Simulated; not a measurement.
# Stack of Hf2CCl2 MXene under honeycomb MgO, unshifted in a perpendicular field, part 3 of 3

Wanted: the out-of-plane response of the stack of Hf2CCl2 MXene under honeycomb MgO, unshifted. A positive field points along +c.

Plane-wave DFT, PBE-D3(BJ), built-in PAW.

So far. Step 8 (Single point, field 0.35 V/Å): The dipole is 0.182 e·Å.

## 9. Response, atoms held

This step: plane-wave DFT, PBE-D3(BJ), built-in PAW; response to a field along the normal, atoms held.

The dipoles give the slope, and the difference of two potentials shows where the field is screened.

This step gave:

```
equivalent conductor thickness p/(ε₀AE) : 9.629 Å
distance between the outer atoms        : 9.348 Å
```

Table of dipole of the cell by applied field:

```
applied field (V/Å)  dipole of the cell (e·Å)
             -0.200                    -0.103
             -0.100                   -0.0513
              0.000                    3.5e-4
              0.100                    0.0520
              0.200                     0.104
              0.350                     0.182
```

Local field over the applied field, running mean. From the potentials at -0.1 and 0.1 V/Å; running mean over 2.5 Å. Local field over applied field against z:

z (Å), local field over applied field and a bar:
```
        5      0.998 ##############################
        6      0.983 ##############################
        7      0.867 ##########################
        8      0.555 ################
        9      0.257 #######
       10      0.123 ###
       11      0.079 ##
       12      0.023 
       13      0.075 ##
       14      0.115 ###
       15      0.238 #######
       16      0.433 #############
       17      0.439 #############
       18      0.265 #######
       19      0.345 ##########
       20      0.668 ####################
       21      0.919 ############################
       22      0.988 ##############################
       23      0.998 ##############################
```

Electrons, planar mean, per unit field. The induced electron density by z:

```
z (Å)  induced electron density (e/Å³ per V/Å)
  4.5                                   1.8e-6
  5.0                                   6.1e-6
  5.5                                   2.1e-5
  6.0                                   6.9e-5
  6.5                                   2.3e-4
  7.0                                   6.8e-4
  7.5                                  0.00183
  8.0                                  0.00356
  8.5                                  0.00274
  9.0                                   9.5e-4
  9.5                                  -5.3e-4
 10.0                                  -8.2e-4
 10.5                                  0.00122
 11.0                                  0.00100
 11.5                                   9.1e-5
 12.0                                   6.7e-7
 12.5                                  -1.3e-4
 13.0                                 -0.00107
 13.5                                  -8.6e-4
 14.0                                   8.8e-4
 14.5                                   2.4e-4
 15.0                                  -8.3e-4
 15.5                                 -0.00284
 16.0                                 -0.00262
 16.5                                  -4.1e-5
 17.0                                  0.00224
 17.5                                  0.00330
 18.0                                   3.0e-4
 18.5                                   7.1e-4
 19.0                                 -0.00282
 19.5                                 -0.00346
 20.0                                 -0.00211
 20.5                                  -9.8e-4
 21.0                                  -4.1e-4
 21.5                                  -1.6e-4
 22.0                                  -5.8e-5
 22.5                                  -2.0e-5
 23.0                                  -6.6e-6
```

By hand: between -0.1 and 0.1 V/Å the dipole changes by 0.1033 e·Å, a slope of 0.5166 e·Å²/V. A perfect conductor of thickness t has p = ε₀AEt, so t = 180.95 × 0.5166 / 9.708 = 9.63 Å (e/ε₀ = 180.95 V·Å, A in Å²).

The induced dipole is that of a conductor 9.63 Å thick.

## 10. Varying the input

This step: plane-wave DFT, PBE-D3(BJ), built-in PAW.

An input spoilt on purpose, to show how the run answers: it repeats the earlier run at 0.1 V/Å with kpoints.mp_grid.grid from [18, 18, 1] to [1, 1, 1], and scf.max_iter set to 60.

input.yaml reads:

```yaml
crystal:
  lattice:
    - [3.348179644, 0.0, 0.0]
    - [-1.674089822, 2.8996086282, 0.0]
    - [0.0, 0.0, 27.3479994264]
  atoms:
    - { symbol: Cl, position: [0.3333333333, 0.6666666667, 0.3290917138] }
    - { symbol: Hf, position: [0.6666666667, 0.3333333333, 0.3948750796] }
    - { symbol: C, position: [0.0, 0.0, 0.4379469955] }
    - { symbol: Hf, position: [0.3333333333, 0.6666666667, 0.481027925] }
    - { symbol: Cl, position: [0.6666666667, 0.3333333333, 0.546779233] }
    - { symbol: O, position: [0.6666666667, 0.3333333333, 0.6709082862] }
    - { symbol: Mg, position: [0.3333333333, 0.6666666667, 0.670627379] }
kpoints:
  mp_grid: { grid: [1, 1, 1] }
  band_path:
    path: [[0, 0, 0], [0.5, 0, 0], [0.33333333, 0.33333333, 0], [0, 0, 0]]
    npoints: 16
hamiltonian:
  xc: pbe
  dispersion: d3bj
scf:
  occupations: { method: fermi_dirac, width: 0.02585 }
  convergence: { dr2_threshold: 1.0e-10 }
  max_iter: 60
efield:
  axis: 3
  dipole_correction: true
  ramp_position: 0.97
  ramp_width: 0.06
  amplitude: 0.1
output:
  write_potential: true
  write_density: true
  volumetric_format: npy
```

Command:

```
dft run input.yaml --threads 2 --pin off --max-ram 3072MiB --backend cpu --events-out ev --progress --plain --runs-dir out
```

Numbers of over 12 decimals in the logs are rounded to 6 here.

Output:

```text
[...]
Crystal: 7 atoms, lattice volume = 265.506 Å³
Basis set: ecut = 420 eV, 5215 PW (Γ)
Bands: 52, of which v1, the nominal top of the filled ones, is band 43 counted from 1 (42 counted from 0)
Symmetry: 6 space group operations
[...]
k-points: 1
[...]
SCF iter   1: F=—  HF=-36349.381741 eV  |F-HF|=—  |Δ(HF+E_count)|=         —  Δρ=8.67e-2  dr2=3.18e1  ethr=3.10e-3  p=0.063 e·Å  D=4.29e-2 V/Å  ΔV_dip=-1.17 eV  dr2_dipole=1.16e-2  V_vac-E_F(+/−)=7.18/5.87 eV  ⟨swp⟩=7.0  Hψ=209  notcnv=0
[...]
SCF iter  21: F=-36341.352908 eV  HF=-36341.352908 eV  |F-HF|=1.09e-10  |Δ(HF+E_count)|=  1.38e-10  Δρ=7.12e-8  dr2=2.39e-11  ethr=1.00e-12  p=0.038 e·Å  D=2.60e-2 V/Å  ΔV_dip=-0.71 eV  dr2_dipole=2.57e-12  V_vac-E_F(+/−)=5.44/3.67 eV  ⟨swp⟩=13.0  Hψ=173  notcnv=0
SCF 1 converged in 21 iterations: F = -36341.352908 eV  dr2 = 2.39e-11
[...]
SCF converged after 21 iterations
Free energy (F): -36341.352908 eV
[...]
Internal energy: -36341.281236 eV  (E = F + TS)
E sigma→0 (E₀):  -36341.317072 eV
Entropy (-TS):   -0.071672 eV (-10.239 meV/atom)
Fermi energy:    2.829455 eV
Dipole field:    D = 0.025979 V/Å  (p = 0.038118 e·Å, saw-weighted, corrected)
Work function:   not extracted (applied field tilts the vacuum); planar V_es + V_field profile in the machine report
[...]
--- Band table (eV) ---
  k-point 0: bands = [... 39 lower, 0.7817, 1.5965, 1.5965, 2.8295, 2.8295, 3.2114, 4.9072, 5.0328, ... 5 higher]
```

The job ended after 12 s (2 threads of Intel Xeon Platinum 8375C at 2.90GHz (Ice Lake), shared host; peak memory 0.73 GiB).

```
                     quantity  this run  earlier run  difference
dipole along the normal (e·Å)   0.03812      0.05204      -0.014
```

It moves by -0.0139 e·Å.

The fault (one k-point for a small cell) shows in the results, which are not taken further.

## 11. A changed input

An input spoilt on purpose, to show how the run answers: it repeats the earlier run at 0.1 V/Å with scf.mixing to algorithm: broyden, beta: 1.5, ndim: 1, preconditioner: none, and scf.max_iter set to 50.

Edit input.yaml of step 10 so:

```diff
@@ -14,3 +14,3 @@
 kpoints:
-  mp_grid: { grid: [1, 1, 1] }
+  mp_grid: { grid: [18, 18, 1] }
   band_path:
@@ -24,3 +24,4 @@
   convergence: { dr2_threshold: 1.0e-10 }
-  max_iter: 60
+  mixing: { algorithm: broyden, beta: 1.5, ndim: 1, preconditioner: none }
+  max_iter: 50
 efield:
```

Output:

```text
Error: invalid value for `scf.mixing.beta`: must be finite and in (0, 1]; got 1.5
```

Elapsed: 0.03 s, on 2 threads; peak memory 0.043 GiB.

The program refused the input before any cycle.

The program's message: “Error: invalid value for `scf.mixing.beta`: must be finite and in (0, 1]; got 1.5”

The fault put into the input: mixing far too strong.

## 12. Outcome

| Quantity | Value |
| --- | --- |
| gap without field | none |
| work function, upper face | 3.78 eV |
| equivalent conductor thickness, atoms held | 9.63 Å |

**Reading.** The induced dipole equals that of a perfect conductor 9.63 Å thick, while the outer atoms lie 9.35 Å apart. There is no gap over 0.03 eV, with or without the field. The main runs have no spin polarisation; a magnetic state could lie lower and would change these results. Spin-orbit coupling is left out, which matters for the bands of elements this heavy. The MXene's terminations sit over the metal atoms of its far layer; the site over carbon or nitrogen, which some compounds prefer, was not run.

[Logs are printed without paths, hosts, clocks, repeated set-up lines and the standing remarks that a program may print on its own settings, such as how far it seeks lower states.]

[Hosts, paths, dates, database ids (printed as entryN), source tags and the programs' standing remarks are cut or masked in the printed files.]

[Maps of the electrostatic potential energy from the program leave out the sawtooth potential of an applied field or a dipole correction, so their vacuum need not be flat; planar profiles and work functions include it.]
